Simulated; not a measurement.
# From PBE to G0W0: WS2/WSe2 (heterobilayer), part 2 of 2

Aim: the quasiparticle gap of WS2/WSe2 (heterobilayer), starting from PBE.

PBE, then G0W0 on it, plane waves, PAW. Known limits of the many-body steps: finite bands, screening cutoff and k mesh; no spin-orbit coupling in G0W0.

So far. Step 2 (Relaxing the structure): The program's warnings for this run: band table not solved further. Step 3 (Bands along the symmetry lines): Over mesh and path the gap is 1.015 eV, from k = Γ to k = (0.333, 0.333, 0.000). The least direct gap found is 1.047 eV, at k = (0.333, 0.333, 0.000). The program's warnings for this run: xc potential rough in thin density.

In doubt: masses and optical values from hybrid runs of this build are listed as unsure (in some of the runs), which bears on the screening that GW takes from such a start.

**4. The quasiparticle correction**

G0W0 replaces the xc potential by a self-energy built once from the orbitals of the start. Levels are corrected in the window of bands that the input names, at points of the mesh.

This step: G0W0 on PBE, plane waves, PAW.

input.yaml

```yaml
crystal:
  lattice:
    - [3.2186971181, 0.0, 0.0]
    - [-1.6093485591, 2.7874734714, 0.0]
    - [0.0, 0.0, 42.1]
  atoms:
    - { symbol: W, position: [0.3333333333, 0.6666666667, 0.424600387] }
    - { symbol: S, position: [0.6666666667, 0.3333333333, 0.4614592014] }
    - { symbol: S, position: [0.6666666667, 0.3333333333, 0.3876700967] }
    - { symbol: W, position: [0.6666666667, 0.3333333333, 0.571715632] }
    - { symbol: Se, position: [0.0, 0.0, 0.6123299033] }
    - { symbol: Se, position: [0.0, 0.0, 0.5311489158] }
  periodic: [true, true, false]
kpoints:
  mp_grid: { grid: [9, 9, 1] }
hamiltonian:
  xc: pbe
scf:
  occupations: { method: fixed }
  convergence: { dr2_threshold: 1.0e-10 }
gw:
  n_empty_bands: 732
  ecut_chi: 90.0
  qp_bands: [v2, c2]
  qp_kpoints: band_edges
  screening: { model: contour_deformation }
```

Started as:

```
$ dft run input.yaml --threads 3 --pin off --max-ram 92160MiB --backend cuda --events-out ev --progress --plain --runs-dir out --devices 1 --max-vram 13GiB  # rebuilt from the run's record
```

Numbers of over 12 decimals in the logs are rounded to 6 here.

Output:

```text
GPUs: using 1 of 1 available (devices: 1).
[...]
GPU FFT provider: cuFFT
GPU libraries: cuBLAS 13.8.2, cuFFT 12.4.0, cuSOLVER 12.3.4
Crystal: 6 atoms, lattice volume = 377.723 Å³
Basis set: ecut = 420 eV, 7497 PW (Γ)
Bands: 44, of which v1, the nominal top of the filled ones, is band 36 counted from 1 (35 counted from 0)
Symmetry: 6 space group operations
[...]
k-points: 12 of 81 (time reversal used)
[...]
GPU buffer pool allocated for 165888 grid points (all kernels)
[...]
SCF iter   1: F=—  HF=-33515.912903 eV  |F-HF|=—  |Δ(HF+E_count)|=         —  Δρ=2.83e-3  dr2=5.27e-2  ethr=1.77e-3  ⟨swp⟩=7.2  Hψ=2400  notcnv=0  defer=69
[...]
SCF iter  14: F=-33515.924547 eV  HF=-33515.924547 eV  |F-HF|=3.49e-10  |Δ(HF+E_count)|=  8.73e-11  Δρ=7.31e-8  dr2=4.44e-11  ethr=1.00e-12  ⟨swp⟩=17.8  Hψ=2766  notcnv=0
SCF 1 converged in 14 iterations: F = -33515.924547 eV  dr2 = 4.44e-11
[...]
the band table was solved once the SCF had ended and its energy, with any forces and stress, was formed, with the checks that follow a solve (2974 applications of the Hamiltonian). They found nothing against the state; the energy, forces and stress were not computed again (output.eigenvalues in the input reference)
[...]
G₀W₀ screening: q 1/12
[... further progress lines ...]
[...]
SCF converged after 14 iterations
Free energy (F): -33515.924547 eV
[...]
Internal energy: -33515.924547 eV  (E = F + TS)
E sigma→0 (E₀):  -33515.924547 eV
Fermi energy:    -5.049129 eV
[...]
--- Band table (eV; the first three rows and the last of 12) ---
  k-point 0: bands = [... 32 lower, -6.0505, -6.0505, -5.8582, -5.0491, -2.8992, -2.8992, -2.6964, -2.6964, ... 4 higher]
  k-point 1: bands = [... 32 lower, -6.3773, -6.1662, -5.8797, -5.3307, -3.0329, -2.9604, -2.8705, -2.5487, ... 4 higher]
  k-point 2: bands = [... 32 lower, -6.6619, -6.5370, -6.2756, -6.0103, -3.4467, -3.1573, -3.0281, -2.6429, ... 4 higher]
  k-point 11: bands = [... 32 lower, -7.8743, -7.6748, -5.6903, -5.0813, -4.0344, -3.1134, -2.5170, -2.3529, ... 4 higher]
--- G₀W₀: contour deformation, 7 samples at zero and on the imaginary axis and 2 off it, 81 q-points, 732 empty bands' worth ---
  eigenvalues of the whole cell's RPA ε∞ on this k-mesh (on a slab, of 1 + 4πα/V) = 1.2502, 5.0364, 5.0364; static W/v taken at q = 0 is 0.371557
  gw.qp_kpoints: band_edges: 9 of 12 stored k-points solved, in 1 pass; an edge of the gap read off the rows below is read off those points alone
    valence top: of the k-points left out ik 7 came nearest to being solved in a further pass, in band 36 (counted from 1, as in the quasiparticle table): it holds the edge there only if its correction is more favourable than any solved in that band by at least 0.655 eV; those differ by 0.211 eV
    conduction bottom: of the k-points left out ik 2 came nearest to being solved in a further pass, in band 37 (counted from 1, as in the quasiparticle table): it holds the edge there only if its correction is more favourable than any solved in that band by at least 0.506 eV; those differ by 0.176 eV
    ik  band        ε_KS         Σx   Σc(E_QP)       V_xc       Z   E_QP_lin       E_QP  E_QP is
     0    35     -5.8582   -18.1753     0.9508   -16.9425  0.7379    -6.1418    -6.1402  root
     0    36     -5.0491   -19.1007     0.5755   -18.3270  0.7451    -5.2479    -5.2473  root
     0    37     -2.8992   -13.6458    -4.0549   -18.2345  0.7418    -2.3584    -2.3655  root
     0    38     -2.8992   -13.6458    -4.0549   -18.2345  0.7418    -2.3584    -2.3655  root
     1    35     -5.8797   -18.4456     0.9795   -17.1925  0.7378    -6.1549    -6.1532  root
     1    36     -5.3307   -19.1164     0.7435   -18.1612  0.7441    -5.5431    -5.5423  root
     1    37     -3.0329   -13.3622    -3.9161   -17.7514  0.7380    -2.5543    -2.5599  root
     1    38     -2.9604   -13.7905    -4.0288   -18.3106  0.7422    -2.4633    -2.4691  root
     3    35     -6.4393   -18.4538     1.3584   -16.8053  0.7306    -6.7314    -6.7294  root
     3    36     -6.0303   -18.9817     1.5768   -17.0354  0.7470    -6.4028    -6.3998  root
     3    37     -3.2149   -15.2938    -4.1367   -19.9231  0.7310    -2.7161    -2.7223  root
     3    38     -3.2113   -13.8139    -3.9619   -18.1691  0.7404    -2.8144    -2.8180  root
     4    35     -6.2416   -17.9020     1.4163   -16.1129  0.7431    -6.6183    -6.6144  root
     4    36     -5.7892   -18.3843     1.5671   -16.4078  0.7537    -6.2022    -6.1987  root
     4    37     -3.0346   -16.3438    -4.4661   -21.3308  0.7246    -2.5059    -2.5138  root
     4    38     -2.6581   -15.1262    -4.5117   -20.0915  0.7201    -2.1971    -2.2046  root
     6    35     -6.5249   -18.9703     1.4981   -17.1460  0.7367    -6.8536    -6.8512  root
     6    36     -5.8892   -19.3235     1.2027   -17.8552  0.7388    -6.1564    -6.1548  root
     6    37     -3.6472   -13.4083    -3.5947   -17.3674  0.7489    -3.2802    -3.2828  root
     6    38     -3.3398   -13.9358    -3.8247   -18.1758  0.7428    -2.9207    -2.9246  root
     8    35     -6.2632   -18.5647     1.1263   -17.1573  0.7409    -6.5461    -6.5444  root
     8    36     -5.5478   -18.0639     1.0703   -16.6621  0.7489    -5.8815    -5.8793  root
     8    37     -3.1030   -16.3150    -4.2717   -21.0787  0.7250    -2.6042    -2.6111  root
     8    38     -2.5175   -15.7127    -4.4208   -20.5767  0.7220    -2.0684    -2.0743  root
     9    35     -6.4419   -19.2767     1.1541   -17.8882  0.7329    -6.6773    -6.6762  root
     9    36     -5.7006   -18.8323     0.9988   -17.5780  0.7396    -5.9574    -5.9561  root
     9    37     -3.5516   -13.6647    -3.6142   -17.6364  0.7482    -3.1916    -3.1941  root
     9    38     -3.0307   -13.8106    -3.7861   -17.9806  0.7417    -2.6433    -2.6468  root
    10    35     -6.0686   -18.8336     0.7371   -17.8840  0.7392    -6.2819    -6.2811  root
    10    36     -5.4021   -18.3051     0.7171   -17.3354  0.7440    -5.6558    -5.6547  root
    10    37     -3.4898   -15.8665    -3.8150   -20.1310  0.7341    -3.0356    -3.0403  root
    10    38     -2.8623   -15.1429    -3.9199   -19.4562  0.7380    -2.4648    -2.4689  root
    11    35     -5.6903   -18.8602     0.3837   -18.2948  0.7427    -5.8725    -5.8720  root
    11    36     -5.0813   -18.3627     0.4559   -17.6795  0.7453    -5.3094    -5.3086  root
    11    37     -4.0344   -15.7805    -3.4850   -19.7042  0.7421    -3.5921    -3.5957  root
    11    38     -3.1134   -15.7520    -3.8047   -19.9700  0.7395    -2.6966    -2.7001  root
```

Run time: 3 min. Hardware: 1 × NVIDIA H100 80GB HBM3 (shared by 6 runs) with 3 threads of AMD EPYC 7R13 (Zen 3), shared host; peak memory 3.7 GiB.

Numbers from this step:

```
bands summed                                    : 768
plane waves in the screening matrix             : 791
q-points in the mesh                            : 81
G0W0 gap over the corrected points              : 1.652 eV
k of the valence top                            : 0, 0, 0
k of the conduction bottom                      : 0.3333, 0.3333, 0
starting gap on the mesh                        : 1.015 eV
Z at the valence top                            : 0.7451
Z at the conduction bottom                      : 0.7421
least direct G0W0 gap over the corrected points : 1.713 eV
```

Over 9 of 12 irreducible mesh points the G0W0 gap is 1.652 eV, from k = Γ to k = (0.333, 0.333, 0.000). The PBE gap of this run on the mesh is 1.015 eV. The two states that bound the G0W0 gap lie that far apart at the start, so the correction of the gap is 1.652 − 1.015 = +0.637 eV.

Labels follow the order of the start: v1 is the top filled band, c1 the lowest empty one; levels that stay degenerate share a row, the window can cut a multiplet, doubted levels are not marked in this list, bands outside the window were not corrected, and the list may be a part of the corrected levels. The levels before and after the correction (eV, zero at the valence-band top of each column):

|  | conduction bottom | valence top |
| --- | --- | --- |
| Kohn-Sham | 1.01 | 0.00 |
| G0W0 | 1.65 | 0.00 |

|  | level | occupation | energy (eV) |
| --- | --- | --- | --- |
| Kohn-Sham | Γ v2 | 2 | -0.809 |
| Kohn-Sham | Γ v1 | 2 | 0.000 |
| Kohn-Sham | Γ c1-c2 | 0 | 2.150 |
| Kohn-Sham | (0.333 0.333 0) v2 | 2 | -0.641 |
| Kohn-Sham | (0.333 0.333 0) v1 | 2 | -0.032 |
| Kohn-Sham | (0.333 0.333 0) c1 | 0 | 1.015 |
| Kohn-Sham | (0.333 0.333 0) c2 | 0 | 1.936 |
| G0W0 | Γ v2 | 2 | -0.893 |
| G0W0 | Γ v1 | 2 | 0.000 |
| G0W0 | Γ c1-c2 | 0 | 2.882 |
| G0W0 | (0.333 0.333 0) v2 | 2 | -0.625 |
| G0W0 | (0.333 0.333 0) v1 | 2 | -0.061 |
| G0W0 | (0.333 0.333 0) c1 | 0 | 1.652 |
| G0W0 | (0.333 0.333 0) c2 | 0 | 2.547 |

The parts of the quasiparticle energy for the two states that bound the G0W0 gap, in eV on the run's own scale (QP = start + Σx + Σc − Vxc, with Σc at the quasiparticle energy):

| edge | k | band | start | Σx | Σc | Vxc | Z | QP |
| --- | --- | --- | --- | --- | --- | --- | --- | --- |
| valence top | Γ | 36 | −5.049 | −19.101 | 0.576 | −18.327 | 0.745 | −5.247 |
| conduction bottom | (0.333, 0.333, 0.000) | 37 | −4.034 | −15.780 | −3.485 | −19.704 | 0.742 | −3.596 |

**5. Spin-orbit coupling**

This run has two-component orbitals with spin-orbit coupling.

This step: DFT, PBE with spin-orbit coupling, plane waves, PAW.

input.yaml, the sections that differ from step 4:

```yaml
kpoints:
  mp_grid: { grid: [9, 9, 1] }
  band_path:
    path: [[0.0, 0.0, 0.0], [0.5, 0.0, 0.0], [0.3333333333, 0.3333333333, 0.0]]
    npoints: 1
scf:
  occupations: { method: fermi_dirac, width: 0.02 }
  n_extra_bands: 12
magnetization:
  noncollinear: true
  spin_orbit: true
output:
  eigenvalues: true
  forces: true
  stress: true
# crystal, hamiltonian: as in step 4
# gw: removed
```

Output:

```text
[...]
GPUs: using 1 of 1 available (devices: 1).
[...]
non-collinear run that drives no moment, with spin-orbit: no starting moment large enough to seed its density (crystal.atoms[].spin), no starting occupations that ask for one, no magnetisation constraint and no magnetic field, so the semilocal B_xc is pinned to zero
[...]
GPU FFT provider: cuFFT
GPU libraries: cuBLAS 13.8.2, cuFFT 12.4.0, cuSOLVER 12.3.4
Crystal: 6 atoms, lattice volume = 377.723 Å³
Basis set: ecut = 420 eV, 7497 PW (Γ), exchange–correlation on 48×48×576 points (8 copies of the dense FFT grid, shifted against one another)
Bands: 84, of which v1, the nominal top of the filled ones, is band 72 counted from 1 (71 counted from 0)
Symmetry: 6 space group operations + 6 with time reversal
[...]
k-points: 12 of 81 (time reversal used)
Projection manifold: j_resolved (fully-relativistic pseudo-atomic orbitals)
[...]
GPU buffer pool allocated for 165888 grid points (all kernels)
[...]
SCF iter   1: F=—  HF=-33566.127818 eV  |F-HF|=—  |Δ(HF+E_count)|=         —  Δρ=2.21e-2  dr2=2.56e0  dr2_m=0.00e0 (ungated)  ethr=3.10e-3  |M|=0.00e0 ∫|m|=0.00e0 μB  |m|>n=0.0e0 m-floor=0.0e0 τ_xc=0.0e0  β_m=0.30  ⟨swp⟩=11.0  Hψ=6327  notcnv=0
[...]
spin=Noncollinear: Resta preconditioning applied to the charge; magnetization (m_x, m_y, m_z) channels mix plain (no charge-response kernel on spin).
[...]
Absolute magnetization: 0.0000 μB (∫|m|)
  site 0: m = (+0.0000, +0.0000, +0.0000) μB, |m| = 0.0000 μB  (R = 1.00 Å)
  site 1: m = (+0.0000, +0.0000, +0.0000) μB, |m| = 0.0000 μB  (R = 1.00 Å)
  site 2: m = (+0.0000, +0.0000, +0.0000) μB, |m| = 0.0000 μB  (R = 1.00 Å)
  site 3: m = (+0.0000, +0.0000, +0.0000) μB, |m| = 0.0000 μB  (R = 1.04 Å)
  site 4: m = (+0.0000, +0.0000, +0.0000) μB, |m| = 0.0000 μB  (R = 1.04 Å)
  site 5: m = (+0.0000, +0.0000, +0.0000) μB, |m| = 0.0000 μB  (R = 1.04 Å)
Free energy (F): -33565.459355 eV
[...]
Internal energy: -33565.459355 eV  (E = F + TS)
E sigma→0 (E₀):  -33565.459355 eV
Fermi energy:    -4.461013 eV
[...]
--- Forces (eV/Å), atoms counted from 1 ---
  atom   1  W     -0.00000000    -0.00000000    -0.08822564
  atom   2  S      0.00000000    -0.00000000    -0.03065814
  atom   3  S      0.00000000     0.00000000    -0.11878522
  atom   4  W     -0.00000000    -0.00000000     0.08469183
  atom   5  Se     0.00000000     0.00000000     0.13167539
  atom   6  Se     0.00000000     0.00000000     0.02129423
  max |Σ_I F_I| component: 7.55e-6 eV/Å
--- 2D stress c σ (N/m, compression-positive) ---
        4.280154      -0.000000       0.000000
       -0.000000       4.280154       0.000000
        0.000000       0.000000       0.000000
  P = ½ c Tr σ = 4.2802 N/m
--- Band table (eV; the first three rows and the last of 12) ---
  k-point 0: bands = [... 68 lower, -5.7490, -5.7490, -5.0073, -5.0073, -2.9686, -2.9686, -2.9183, -2.9183, ... 8 higher]
  k-point 1: bands = [... 68 lower, -5.8325, -5.7900, -5.3168, -5.2706, -3.1667, -3.1153, -2.9313, -2.8899, ... 8 higher]
  k-point 2: bands = [... 68 lower, -6.2495, -6.2495, -5.9558, -5.9462, -3.4853, -3.4852, -3.1918, -3.1614, ... 8 higher]
  k-point 11: bands = [... 68 lower, -5.8967, -5.4599, -5.2822, -4.8591, -4.0572, -4.0352, -3.2142, -3.1238, ... 8 higher]
[key lines of the parts left out:]
SCF converged after 12 iterations
Magnetization: |M| = 0.0000 μB,  M = (+0.0000, +0.0000, +0.0000) μB
```

It took 6.5 s on 1 × NVIDIA H100 80GB HBM3 (shared by 6 runs) with 3 threads; peak memory 1.2 GiB; 10 s of CPU time.

This step gave:

- gap: 0.8020 eV
- valence top at: K
- conduction bottom at: K
- least direct gap: 0.8020 eV
- cell height: 42.1 Å
- thickness between outer atoms: 9.458 Å
- ionisation potential (top face): 4.766 eV
- electron affinity (top face): 3.964 eV

Over mesh and listed points the gap is 0.802 eV, direct, at k = (0.333, 0.333, 0.000). PBE+SOC against PBE: 0.802 − 1.015 = −0.213 eV. Mesh, set of files and cutoff are the same, but the valence top lies at another k point, so this need not be the shift of one pair of states. The spin-orbit run sees mesh and listed points alone, so its gap is an upper bound: the coupling can move an edge off these points, the more so as this crystal has no centre of inversion, and the change over the zone, its sign included where it is small, is not known.

**6. Side by side**

Each gap is the least one over the points named; times are wall times on shared hosts, not benchmarks. A G0W0 time includes the run's own self-consistent start. Runs with listed points see these and the mesh alone, so an edge that moves elsewhere is missed. Rows marked * are further runs, not shown as steps, whose inputs differ from the G0W0 step on the same start in the columns given; solver thresholds can differ too.

| level | mesh | files, cutoff | bands summed, screening | points | gap (eV) | valence top | conduction bottom | least direct gap (eV) | time |
| --- | --- | --- | --- | --- | --- | --- | --- | --- | --- |
| PBE | 9×9×1 | soft_2 PAW, 420 eV | - | mesh and path | 1.015 | Γ | (0.333, 0.333, 0.000) | 1.047 | 10 s |
| PBE+SOC | 9×9×1 | soft_2 PAW, 420 eV | - | mesh and listed points | 0.802 | (0.333, 0.333, 0.000) | (0.333, 0.333, 0.000) | 0.802 | 6.5 s |
| G0W0@PBE* | 9×9×1 | soft_2 PAW, 420 eV | 339, 50 eV | 9 of 12 irreducible mesh points | 1.633 | Γ | (0.333, 0.333, 0.000) | 1.729 | 81 s |
| G0W0@PBE | 9×9×1 | soft_2 PAW, 420 eV | 768, 90 eV | 9 of 12 irreducible mesh points | 1.652 | Γ | (0.333, 0.333, 0.000) | 1.713 | 3 min |

**7. Outcome**

* PBE gap over mesh and path: 1.015 eV, from k = Γ to k = (0.333, 0.333, 0.000)
* G0W0@PBE gap over 9 of 12 irreducible mesh points: 1.652 eV, from k = Γ to k = (0.333, 0.333, 0.000)
* PBE+SOC gap over mesh and listed points: 0.802 eV
* GW settings: 9×9×1 mesh, 732 empty bands, screening to 90 eV
* known limits: finite bands, screening cutoff and k mesh; no spin-orbit coupling in G0W0

In words: Over 9 of 12 irreducible mesh points the G0W0 gap is 1.652 eV, from k = Γ to k = (0.333, 0.333, 0.000). The PBE gap of this run on the mesh is 1.015 eV. The two states that bound the G0W0 gap lie that far apart at the start, so the correction of the gap is 1.652 − 1.015 = +0.637 eV. The valence state moves by −5.247 − (−5.049) = −0.198 eV and the conduction state by −3.596 − (−4.034) = +0.438 eV, on the run's own scale; with 339 bands the edge states move by +0.117 and +0.736 eV, so the split between the edges depends on the bands and cutoff. Both edges that PBE shows over mesh and path lie at k points where levels were corrected. Levels at other points were not corrected, so a lower G0W0 gap elsewhere in the zone is not ruled out. From 339 bands and 50 eV to 768 bands and 90 eV the gap moves by 1.652 − 1.633 = +0.019 eV; bands and screening cutoff rise together, so their parts are not told apart. Two runs can't test a law of convergence, so the limit is not known. G0W0 on other starts in this series, not shown as steps and not all at these settings: 1.788 eV on HSE06 (9×9×1, soft_2 PAW, 376 bands, 54 eV). PBE+SOC against PBE: 0.802 − 1.015 = −0.213 eV. Mesh, set of files and cutoff are the same, but the valence top lies at another k point, so this need not be the shift of one pair of states. The spin-orbit run sees mesh and listed points alone, so its gap is an upper bound: the coupling can move an edge off these points, the more so as this crystal has no centre of inversion, and the change over the zone, its sign included where it is small, is not known. What spin-orbit coupling does to the G0W0 levels was not computed, so no sum with the G0W0 gap is formed. The G0W0 runs are scalar-relativistic. No pair of G0W0 runs that differ in the mesh alone is shown (9×9×1 is a supercell whose nearest images lie 29 Å apart), so the error from the mesh is not known here. G0W0 is shown with one set of atomic data (soft_2 PAW), so the error from the files is not known here.

[Paths, hosts, dates, memory and timing lines, banners, echoed tables and standing remarks are left out of the program output.]

[Logs are printed without paths, hosts, clocks, repeated set-up lines and the standing remarks that a program may print on its own settings, such as how far it seeks lower states.]

[Runs of the session that timed out or met a known fault of the program may be left out.]

[Cells called generated may have been cut or substituted from an entry of the Crystallography Open Database or the Materials Project.]

[Hosts, paths, dates, database ids (printed as entryN), source tags and the programs' standing remarks are cut or masked in the printed files.]
